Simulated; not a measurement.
# I(V) of Ta(110) / 5.25 Å vacuum / Ta(110)

Wanted: I(V), the biased transmission and the potential profile of Ta(110) / 5.25 Å vacuum / Ta(110).

Main program and level: unnamed code; plane-wave DFT, PBE, PAW files; density and current solved under bias between two reservoirs (Landauer), atoms on ideal sites.

## Step 1: Starting point

The cell holds 22 atoms: 22 Ta. Its edges and angles: a = 2.860 Å, b = 2.860 Å, c = 65.955 Å, α = 90.0°, β = 90.0°, γ = 109.5°. It derives from Ta. Regions: left lead, 11 atoms (11 Ta); right lead, 11 atoms (11 Ta). Vacuum lies along c.

## Step 2: Current against voltage

The density is solved on a 7×7 mesh with one point along the slab's normal, since vacuum closes the cell; the transmission takes a finer 16×16 mesh, because tunnelling weighs small parts of the zone. The current is taken at 300 K, and the energy step of 0.036 eV resolves that Fermi function; the density is filled with the wider smearing of 0.1 eV, which the coarser mesh needs. The outer part of each lead acts as a reservoir.

Input file input.yaml:

```yaml
crystal:
  lattice:
    - [1.65128, -2.3352625713, 0.0]
    - [1.65128, 2.3352625713, 0.0]
    - [0.0, 0.0, 65.9552514255]
  atoms:
    - { symbol: Ta, position: [0.0, 0.0, 0.1061325649] }
    - { symbol: Ta, position: [0.5, 0.5, 0.1415393372] }
    - { symbol: Ta, position: [0.0, 0.0, 0.1769461095] }
    - { symbol: Ta, position: [0.5, 0.5, 0.2123528819] }
    - { symbol: Ta, position: [0.0, 0.0, 0.2477596542] }
    - { symbol: Ta, position: [0.5, 0.5, 0.2831664265] }
    - { symbol: Ta, position: [0.0, 0.0, 0.3185731989] }
    - { symbol: Ta, position: [0.5, 0.5, 0.3539799712] }
    - { symbol: Ta, position: [0.0, 0.0, 0.3893867435] }
    - { symbol: Ta, position: [0.5, 0.5, 0.4247935158] }
    - { symbol: Ta, position: [0.0, 0.0, 0.4602002882] }
    - { symbol: Ta, position: [0.0, 0.0, 0.5397997118] }
    - { symbol: Ta, position: [0.5, 0.5, 0.5752064842] }
    - { symbol: Ta, position: [0.0, 0.0, 0.6106132565] }
    - { symbol: Ta, position: [0.5, 0.5, 0.6460200288] }
    - { symbol: Ta, position: [0.0, 0.0, 0.6814268011] }
    - { symbol: Ta, position: [0.5, 0.5, 0.7168335735] }
    - { symbol: Ta, position: [0.0, 0.0, 0.7522403458] }
    - { symbol: Ta, position: [0.5, 0.5, 0.7876471181] }
    - { symbol: Ta, position: [0.0, 0.0, 0.8230538905] }
    - { symbol: Ta, position: [0.5, 0.5, 0.8584606628] }
    - { symbol: Ta, position: [0.0, 0.0, 0.8938674351] }
kpoints:
  mp_grid: { grid: [7, 7, 1] }
hamiltonian:
  xc: pbe
scf:
  occupations: { method: fermi_dirac, width: 0.1 }
  max_iter: 80
output:
  current_voltage:
    leads: [[4, 6], [15, 17]]
    bias: [0.3, 0.6, 1.0, 1.5, 2.0]
    kmesh: [16, 16]
    de: 0.036
    electrode_ends: [10, 11]
  write_potential: true
  write_density: true
  volumetric_format: npy
  elf: true
```

The run is started by

```bash
> dft run input.yaml --threads 4 --pin off --max-ram 15360MiB --backend cpu --events-out ev --progress --plain --runs-dir out
```

Numbers of over 12 decimals in the logs are rounded to 6 here.

What it wrote:

```text
Engine: dft, aarch64-unknown-linux-gnu
Pseudopotentials: kind: paw
Pseudopotential: Ta, paw, valence charge 13, recommended cutoff 420 eV (normal), Ta.paw
Functional definition: PBE
  parameter kappa = 0.804
  parameter beta = 0.066725
  exchange = pbe_x(kappa = kappa, mu = beta*pi^2/3)
  correlation = pbe_c(beta = beta)
Crystal: 22 atoms, lattice volume = 508.670 Å³
Basis set: ecut = 420 eV, 9979 PW (Γ)
Bands: 172, of which v1, the nominal top of the filled ones, is band 143 counted from 1 (142 counted from 0)
Symmetry: 8 space group operations
Space group: Cmmm (ITA 65), of the structure as read, at distance tolerance 8.0e-5 Å
k-points: 16 of 49
Non-local potential: Ta, projectors of the file, l = 0: 3, l = 1: 2, l = 2: 2, l = 3: 1
PAW form: soft (Blöchl's): semilocal exchange-correlation on the pseudo side does not see the compensation charge
PAW one-centre angular grid: Ta, 590 points (default); XC on 64 Gauss nodes
Initial density: superposition of atomic densities (neutral atoms: chi_scale 0, normalization atom), corrected by the library's trained network
Initial wavefunctions: pseudopotential atomic-orbital guess
Functional: x = pbe(κ = 0.804, μ = 0.219515), c = pbe(β = 0.066725)
SCF iter   1: F=—  HF=-218506.405733 eV  |F-HF|=—  |Δ(HF+E_count)|=         —  Δρ=1.57e-2  dr2=1.42e2  ethr=1.77e-3  ⟨swp⟩=8.2  Hψ=12543  notcnv=0  defer=24
preconditioner: auto → LDOS  [metal: Δε(μ)=0.009 eV  Ē_g=4.057 eV  σ=0.100 eV  W_gap=0.02  n_scr=120 (ndim 8)  ℏωp=17.3 eV  f_vac=0.180  D(μ)=25.55/eV (n_scr^D=284)  β→1.0]
SCF iter   2: F=—  HF=-218505.644352 eV  |F-HF|=—  |Δ(HF+E_count)|=   7.61e-1  Δρ=2.39e-3  dr2=3.03e-1  ethr=1.77e-3  ⟨swp⟩=3.1  Hψ=3355  notcnv=0  defer=39
SCF iter   3: F=—  HF=-218505.640715 eV  |F-HF|=—  |Δ(HF+E_count)|=   3.64e-3  Δρ=7.01e-4  dr2=1.89e-2  ethr=1.06e-4  ⟨swp⟩=2.5  Hψ=3198  notcnv=0  defer=53
SCF iter   4: F=—  HF=-218505.640509 eV  |F-HF|=—  |Δ(HF+E_count)|=   2.05e-4  Δρ=2.15e-4  dr2=9.03e-4  ethr=6.62e-6  ⟨swp⟩=2.2  Hψ=3579  notcnv=0  defer=53
SCF iter   5: F=—  HF=-218505.640482 eV  |F-HF|=—  |Δ(HF+E_count)|=   2.70e-5  Δρ=6.99e-5  dr2=1.15e-4  ethr=3.16e-7  ⟨swp⟩=2.2  Hψ=4191  notcnv=0  defer=53
SCF iter   6: F=—  HF=-218505.640484 eV  |F-HF|=—  |Δ(HF+E_count)|=   1.81e-6  Δρ=2.32e-5  dr2=7.92e-6  ethr=4.03e-8  ⟨swp⟩=2.2  Hψ=4030  notcnv=0  defer=53
SCF iter   7: F=—  HF=-218505.639998 eV  |F-HF|=—  |Δ(HF+E_count)|=   4.86e-4  Δρ=5.06e-6  dr2=4.38e-7  ethr=2.77e-9  ⟨swp⟩=2.2  Hψ=3888  notcnv=0  defer=53
SCF iter   8: F=-218505.639998 eV  HF=-218505.639998 eV  |F-HF|=1.57e-8  |Δ(HF+E_count)|=   3.29e-8  Δρ=1.78e-6  dr2=4.25e-8  ethr=3.50e-11  ⟨swp⟩=15.2  Hψ=9979  notcnv=0
SCF 1 converged in 8 iterations: F = -218505.639998 eV  dr2 = 4.25e-8
  greatest PAW one-centre occupation: 0.999 electrons in one spin orbital (limit 2), on the Ta atom at site 14 (counted from 0), in its partial waves of l = 0
bias +0 V, iteration  1: dr2 2.89e-1 eV, mean Fermi level 13.5833 eV
bias +0 V, iteration  2: dr2 1.05e-3 eV, mean Fermi level 13.5838 eV
bias +0 V, iteration  3: dr2 3.12e-4 eV, mean Fermi level 13.5839 eV
bias +0 V, iteration  4: dr2 1.18e-5 eV, mean Fermi level 13.5841 eV
bias +0 V, iteration  5: dr2 9.03e-7 eV, mean Fermi level 13.5842 eV
bias +0 V, iteration  6: dr2 6.29e-8 eV, mean Fermi level 13.5842 eV
bias +0.3 V, iteration  1: dr2 2.64e2 eV, mean Fermi level 13.5979 eV
bias +0.3 V, iteration  2: dr2 2.29e1 eV, mean Fermi level 13.5856 eV
bias +0.3 V, iteration  3: dr2 3.83e-1 eV, mean Fermi level 13.5848 eV
bias +0.3 V, iteration  4: dr2 3.17e-3 eV, mean Fermi level 13.5844 eV
bias +0.3 V, iteration  5: dr2 5.79e-5 eV, mean Fermi level 13.5844 eV
bias +0.3 V, iteration  6: dr2 4.74e-6 eV, mean Fermi level 13.5844 eV
bias +0.3 V, iteration  7: dr2 6.79e-7 eV, mean Fermi level 13.5844 eV
bias +0.3 V, iteration  8: dr2 3.84e-8 eV, mean Fermi level 13.5844 eV
bias +0.6 V, iteration  1: dr2 4.49e-1 eV, mean Fermi level 13.5839 eV
bias +0.6 V, iteration  2: dr2 4.78e-2 eV, mean Fermi level 13.5831 eV
bias +0.6 V, iteration  3: dr2 1.45e-3 eV, mean Fermi level 13.5830 eV
bias +0.6 V, iteration  4: dr2 1.61e-4 eV, mean Fermi level 13.5830 eV
bias +0.6 V, iteration  5: dr2 3.95e-6 eV, mean Fermi level 13.5830 eV
bias +0.6 V, iteration  6: dr2 1.15e-6 eV, mean Fermi level 13.5830 eV
bias +0.6 V, iteration  7: dr2 1.33e-7 eV, mean Fermi level 13.5830 eV
bias +0.6 V, iteration  8: dr2 1.99e-8 eV, mean Fermi level 13.5830 eV
bias +1 V, iteration  1: dr2 2.69e0 eV, mean Fermi level 13.5821 eV
bias +1 V, iteration  2: dr2 2.56e-1 eV, mean Fermi level 13.5802 eV
bias +1 V, iteration  3: dr2 5.62e-2 eV, mean Fermi level 13.5815 eV
bias +1 V, iteration  4: dr2 1.97e-2 eV, mean Fermi level 13.5814 eV
bias +1 V, iteration  5: dr2 7.91e-4 eV, mean Fermi level 13.5814 eV
bias +1 V, iteration  6: dr2 6.57e-5 eV, mean Fermi level 13.5814 eV
bias +1 V, iteration  7: dr2 4.65e-5 eV, mean Fermi level 13.5813 eV
bias +1 V, iteration  8: dr2 2.72e-6 eV, mean Fermi level 13.5813 eV
bias +1 V, iteration  9: dr2 7.32e-7 eV, mean Fermi level 13.5813 eV
bias +1 V, iteration 10: dr2 1.73e-7 eV, mean Fermi level 13.5813 eV
bias +1 V, iteration 11: dr2 1.13e-8 eV, mean Fermi level 13.5813 eV
bias +1.5 V, iteration  1: dr2 3.55e-1 eV, mean Fermi level 13.5755 eV
bias +1.5 V, iteration  2: dr2 1.93e-1 eV, mean Fermi level 13.5766 eV
bias +1.5 V, iteration  3: dr2 6.70e-2 eV, mean Fermi level 13.5769 eV
bias +1.5 V, iteration  4: dr2 1.78e-2 eV, mean Fermi level 13.5773 eV
bias +1.5 V, iteration  5: dr2 6.43e-3 eV, mean Fermi level 13.5775 eV
bias +1.5 V, iteration  6: dr2 1.76e-3 eV, mean Fermi level 13.5771 eV
bias +1.5 V, iteration  7: dr2 7.10e-5 eV, mean Fermi level 13.5772 eV
[...]
bias +2 V, iteration  1: dr2 1.69e0 eV, mean Fermi level 13.5847 eV
bias +2 V, iteration  2: dr2 2.47e-1 eV, mean Fermi level 13.5842 eV
bias +2 V, iteration  3: dr2 2.93e-2 eV, mean Fermi level 13.5845 eV
bias +2 V, iteration  4: dr2 5.48e-3 eV, mean Fermi level 13.5845 eV
bias +2 V, iteration  5: dr2 1.52e-3 eV, mean Fermi level 13.5846 eV
bias +2 V, iteration  6: dr2 5.06e-4 eV, mean Fermi level 13.5846 eV
bias +2 V, iteration  7: dr2 6.05e-5 eV, mean Fermi level 13.5845 eV
bias +2 V, iteration  8: dr2 2.70e-5 eV, mean Fermi level 13.5845 eV
bias +2 V, iteration  9: dr2 1.44e-5 eV, mean Fermi level 13.5846 eV
bias +2 V, iteration 10: dr2 1.00e-6 eV, mean Fermi level 13.5846 eV
bias +2 V, iteration 11: dr2 2.09e-7 eV, mean Fermi level 13.5846 eV
bias +2 V, iteration 12: dr2 7.76e-8 eV, mean Fermi level 13.5846 eV
transmission: 310 of 3066 steps passed
transmission: 614 of 3066 steps passed
[...]
transmission: 3066 of 3066 steps passed
WARN: The output density's exchange-correlation potential varies sharply where the density is thin. Do not read a vacuum level from v_tot or v_xc, or from such a field of the output density. On a cell that repeats whose density bears no net charge and no dipole along the vacuum's axis use v_es (v_loc + v_h of the components); under efield.dipole_correction with no amplitude use v_es + v_field, which holds any externa [...]
SCF converged after 8 iterations
Free energy (F): -218505.639998 eV
Harris-Foulkes:  -218505.639998 eV  (|F-HF|=1.57e-8)
Internal energy: -218504.758895 eV  (E = F + TS)
E sigma→0 (E₀):  -218505.199447 eV
Entropy (-TS):   -0.881102 eV (-40.050 meV/atom)
Fermi energy:    13.576978 eV
--- Per-component energies (eV) ---
  E_band       = -3726.155075
  E_kinetic    = 8040.327347
  E_local      = -282461.583628  (includes V_loc(G=0)·N_el)
  E_nonlocal   = 327.413880
  E_hartree    = 138665.985814
  E_xc         = -4799.431401
  E_vxc        = -4480.163184  (∫ρ·V_xc dr)
  E_paw        = -184725.183579  (= ΣΔE_a)
  E_vpaw       = -2484.124208  (= ΣTr[D̂ρ^β])
  E_aug_tail   = 0.003336  (compensation charges beyond the density's cutoff)
  E_ewald      = 106447.709335
  E_smearing   = -0.881102  (= −TS)
  E_closure    = 0.000000  (closes the sum)
  Σ components = -218505.639998   (vs F -218505.639998, Δ=0.00e0)
--- Band table (eV; the first three rows and the last of 16) ---
  k-point 0: bands = [... 139 lower, 13.9525, 14.1074, 14.1084, 14.1285, 14.1285, 14.1660, 14.2529, 14.2578, ... 25 higher]
  k-point 1: bands = [... 139 lower, 13.6192, 13.6194, 13.7162, 13.7977, 13.8067, 13.8609, 13.8649, 13.8802, ... 25 higher]
  k-point 2: bands = [... 139 lower, 13.1577, 13.1815, 13.1952, 13.2154, 13.2334, 13.2482, 13.2664, 13.3101, ... 25 higher]
  k-point 15: bands = [... 139 lower, 14.3136, 14.8199, 14.8232, 14.8850, 15.0337, 15.0392, 15.1442, 15.5380, ... 25 higher]
--- Current–voltage curve ---
  leads      : [4, 6] from 7.00 to 30.35 and [15, 17] from 35.60 to 58.96 Å, reservoirs outside 21.86 and 44.09
  electrodes : end at 30.35 and 35.60 Å
  density    : 301 bands, filled at a thermal energy of 1.000e-1 eV; current at 300 K
  bias (V)   current (A)   every other point   every other energy   edges, levels   drop (V)   electrons moved   misfit (meV)   iterations
        +0      0.0000e0            0.0000e0             0.0000e0        0.0000e0     +0.000            0.00e0           54.5   6
      +0.3     4.8063e-6           4.8619e-6            4.8041e-6       5.7282e-8     +0.255           2.04e-3           56.9   8
      +0.6     6.7024e-6           7.5032e-6            6.7324e-6       1.2028e-7     +0.532           4.77e-3           63.1   8
        +1     6.0125e-6           5.8198e-6            6.0255e-6       5.7429e-8     +0.947           1.02e-2           68.3   11
      +1.5     5.3999e-6           4.2849e-6            5.4039e-6       7.7754e-8     +1.435           1.62e-2           76.1   13
        +2     6.3231e-6           6.3364e-6            6.3119e-6       9.5546e-8     +1.920           2.36e-2           77.6   12
  At 0 V the conductance is 2.1256e-5 S, 2.7562e14 S/m².
```

Wall time 43 min (4 threads of Arm Neoverse V1, shared host); peak memory 5.5 GiB.

This step gave:

| Item | Value |
| --- | --- |
| free energy | -218505.6400 eV |
| energy at zero smearing | -218505.1994 eV |
| Fermi energy | 13.58 eV |
| conductance at 0 V | 2.76e14 S/m² |
| conductance at 0 V per cell | 0.2743 G₀ |
| current at 0.3 V | 4.81e-6 A |
| voltage drop at 0.3 V | 0.2545 V |
| current at 0.6 V | 6.70e-6 A |
| voltage drop at 0.6 V | 0.5322 V |
| current at 1 V | 6.01e-6 A |
| voltage drop at 1 V | 0.9471 V |
| current at 1.5 V | 5.40e-6 A |
| voltage drop at 1.5 V | 1.435 V |
| current at 2 V | 6.32e-6 A |
| voltage drop at 2 V | 1.920 V |
| cell area | 7.712 Å² |

Cell area 7.712 Å². The current through one cell, I by bias:

| bias (V) | current through one cell, I (μA) |
| --- | --- |
| 0.000 | 0 |
| 0.300 | 4.81 |
| 0.600 | 6.70 |
| 1.000 | 6.01 |
| 1.500 | 5.40 |
| 2.000 | 6.32 |

Curves for up to five of the biases; the window between the two Fermi levels is ±V/2. Table of transmission per spin, zone mean by energy, zero at the mean Fermi level; read off at these points:

| energy (eV) | 0 V | 0.3 V | 0.6 V | 1.5 V | 2 V |
| --- | --- | --- | --- | --- | --- |
| -1.20 | - | - | - | - | 0.0118 |
| -1.00 | - | - | - | 0.0241 | 0.0177 |
| -0.80 | - | - | - | 0.0592 | 0.0341 |
| -0.68 | - | - | - | 0.110 | 0.0302 |
| -0.60 | - | - | - | 0.0925 | 0.0430 |
| -0.40 | - | 0.209 | 0.153 | 0.0470 | 0.0597 |
| -0.29 | - | 0.213 | 0.190 | 0.0389 | 0.0465 |
| -0.20 | 0.293 | 0.213 | 0.161 | 0.0446 | 0.0317 |
| -0.14 | 0.291 | 0.238 | 0.145 | 0.0410 | 0.0151 |
| -0.11 | 0.298 | 0.226 | 0.139 | 0.0447 | 0.0156 |
| 0.00 | 0.272 | 0.208 | 0.125 | 0.0182 | 0.00524 |
| 0.14 | 0.212 | 0.180 | 0.153 | 0.0244 | 0.0109 |
| 0.20 | 0.221 | 0.176 | 0.138 | 0.0140 | 0.0161 |
| 0.40 | - | 0.153 | 0.0939 | 0.0198 | 0.0432 |
| 0.60 | - | - | - | 0.0538 | 0.0505 |
| 0.80 | - | - | - | 0.0730 | 0.0790 |
| 1.00 | - | - | - | 0.0617 | 0.0868 |
| 1.20 | - | - | - | - | 0.0816 |

The open channels of the leads at 0 V, zone mean by energy, zero at the Fermi level:

| energy (eV) | channels left | channels right |
| --- | --- | --- |
| -0.288 | 2.02 | 2.02 |
| -0.252 | 2.14 | 2.14 |
| -0.216 | 2.04 | 2.04 |
| -0.180 | 1.97 | 1.97 |
| -0.144 | 2.00 | 2.00 |
| -0.108 | 2.00 | 2.00 |
| -0.072 | 1.92 | 1.92 |
| -0.036 | 1.86 | 1.86 |
| 0.000 | 1.71 | 1.71 |
| 0.036 | 1.67 | 1.67 |
| 0.072 | 1.63 | 1.63 |
| 0.108 | 1.62 | 1.62 |
| 0.144 | 1.52 | 1.52 |
| 0.180 | 1.52 | 1.52 |
| 0.216 | 1.44 | 1.44 |
| 0.252 | 1.38 | 1.38 |
| 0.288 | 1.40 | 1.40 |

Table of Hartree potential energy less that at 0 V, planar mean by z:

| z (Å) | 0.3 V (eV) | 0.6 V (eV) | 1 V (eV) | 1.5 V (eV) | 2 V (eV) |
| --- | --- | --- | --- | --- | --- |
| 0.0 | -1.9e-4 | -6.0e-4 | -0.00222 | -0.00594 | 0.00231 |
| 2.5 | 0.0771 | 0.154 | 0.256 | 0.382 | 0.521 |
| 5.0 | 0.145 | 0.290 | 0.483 | 0.722 | 0.973 |
| 7.5 | 0.150 | 0.298 | 0.497 | 0.743 | 1.00 |
| 10.0 | 0.151 | 0.299 | 0.498 | 0.744 | 1.00 |
| 12.5 | 0.150 | 0.299 | 0.497 | 0.743 | 1.00 |
| 15.0 | 0.144 | 0.290 | 0.490 | 0.736 | 0.990 |
| 17.5 | 0.136 | 0.279 | 0.482 | 0.727 | 0.977 |
| 20.0 | 0.127 | 0.263 | 0.468 | 0.713 | 0.954 |
| 22.5 | 0.122 | 0.254 | 0.463 | 0.712 | 0.944 |
| 25.0 | 0.128 | 0.261 | 0.465 | 0.711 | 0.944 |
| 27.5 | 0.127 | 0.262 | 0.465 | 0.707 | 0.943 |
| 30.0 | 0.121 | 0.251 | 0.441 | 0.669 | 0.895 |
| 32.5 | 0.0159 | 0.0495 | 0.101 | 0.147 | 0.166 |
| 35.0 | -0.104 | -0.201 | -0.363 | -0.550 | -0.802 |
| 37.5 | -0.119 | -0.248 | -0.438 | -0.619 | -0.868 |
| 40.0 | -0.135 | -0.275 | -0.472 | -0.703 | -0.960 |
| 42.5 | -0.126 | -0.269 | -0.477 | -0.703 | -0.958 |
| 45.0 | -0.134 | -0.280 | -0.486 | -0.726 | -0.968 |
| 47.5 | -0.140 | -0.288 | -0.491 | -0.742 | -0.980 |
| 50.0 | -0.143 | -0.294 | -0.499 | -0.751 | -0.992 |
| 52.5 | -0.149 | -0.299 | -0.502 | -0.756 | -0.997 |
| 55.0 | -0.150 | -0.301 | -0.503 | -0.757 | -0.999 |
| 57.5 | -0.149 | -0.300 | -0.502 | -0.756 | -0.998 |
| 60.0 | -0.152 | -0.306 | -0.510 | -0.769 | -1.02 |
| 62.5 | -0.106 | -0.214 | -0.357 | -0.539 | -0.711 |
| 65.0 | -0.0297 | -0.0599 | -0.101 | -0.154 | -0.196 |

Valence density in the ca plane at fractional y = 0.000, with atoms of Ta within 0.2 Å of it. It is the smooth field of the valence electrons, not physical close to the nuclei.

Ten even steps from '0' (0.0 e/Å³) to '9' (4.3 e/Å³), each cell a mean:
```
00159993000000016998300000001699820000000000
00025741000000002664100000001366300000000000
00001110000000000111000000000111100000000000
00000000000000000000000000000000000000000000
00000100000000000010000000000011000000000000
00013421000000001332000000000133200000000000
00138972000000014896200000001599610000000000
00169894100000017989300000002799920000000000
```
Columns run along c (16.0 Å, from fractional 0.73 to 0.97 of the cell), rows up along a (2.9 Å). Atoms in or near the plane, at fractional coordinates: Ta at (0.75, 0.00), Ta at (0.82, 0.00), Ta at (0.89, 0.00).

ELF in the ca plane at fractional y = 0.000, with atoms of Ta within 0.2 Å of it. It is the smooth field of the valence electrons, not physical close to the nuclei.

Values, 5 rows by 16 columns, each cell a mean:
```
0.36 0.54 0.51 0.39 0.40 0.36 0.58 0.41 0.41 0.45 0.45 0.58 0.21 0.08 0.02 0.00
0.42 0.31 0.30 0.42 0.34 0.37 0.35 0.32 0.39 0.40 0.33 0.37 0.22 0.16 0.03 0.00
0.47 0.33 0.35 0.45 0.34 0.48 0.28 0.44 0.39 0.38 0.42 0.30 0.36 0.20 0.03 0.00
0.39 0.41 0.38 0.40 0.36 0.33 0.52 0.32 0.39 0.41 0.34 0.52 0.18 0.13 0.02 0.00
0.37 0.49 0.49 0.39 0.43 0.39 0.44 0.45 0.43 0.47 0.47 0.46 0.24 0.07 0.02 0.00
```
Columns run along c (16.0 Å, from fractional 0.73 to 0.97 of the cell), rows up along a (2.9 Å). Atoms in or near the plane, at fractional coordinates: Ta at (0.75, 0.00), Ta at (0.82, 0.00), Ta at (0.89, 0.00).

Electrostatic potential energy in the ca plane at fractional y = 0.000, with atoms of Ta within 0.2 Å of it. With pseudopotentials it is smooth inside the atoms' cores, unlike the true potential.

Ten even steps from '0' (-57 eV) to '9' (18 eV), each cell a mean:
```
99741015899999974002689999997300268999999999
99864357899999986435799999998643579999999999
99987778999999998778899999999877889999999999
99998899999899999889999989999988999999999999
99998889999999998888999989999888899999999999
99876568999999987556899999998755689999999999
99852136899999975213689999997411478999999999
99740015899999973001589999996200268999999999
```
Columns run along c (16.0 Å, from fractional 0.73 to 0.97 of the cell; values clipped at the 3rd and 97th percentile), rows up along a (2.9 Å). Atoms in or near the plane, at fractional coordinates: Ta at (0.75, 0.00), Ta at (0.82, 0.00), Ta at (0.89, 0.00).

The biased cycles converged, and the potential of a lead differs from one period to the next by at most 78 meV, more than the few hundredths of an eV wanted.

By hand: at 2 V the transmission averages 0.0406 per spin between −V/2 and V/2, so I ≈ G0 T V = 7.748×10⁻⁵ S × 0.0406 × 2 V = 6.3e-6 A, against 6.3e-6 A from the program's sum.

## Step 3: Differences of the sweep

This step: plane-wave DFT, PBE, PAW files; density and current solved under bias between two reservoirs (Landauer), differences of the sweep.

dI/dV by differences against bias:

| bias (V) | dI/dV by differences (G0 a cell) |
| --- | --- |
| 0.150 | 0.207 |
| 0.450 | 0.0816 |
| 0.800 | -0.0223 |
| 1.250 | -0.0158 |
| 1.750 | 0.0238 |

[end of part 1 of 2]

[Logs are printed without paths, hosts, clocks, repeated set-up lines and the standing remarks that a program may print on its own settings, such as how far it seeks lower states.]

[Hosts, paths, dates, database ids (printed as entryN), source tags and the programs' standing remarks are cut or masked in the printed files.]
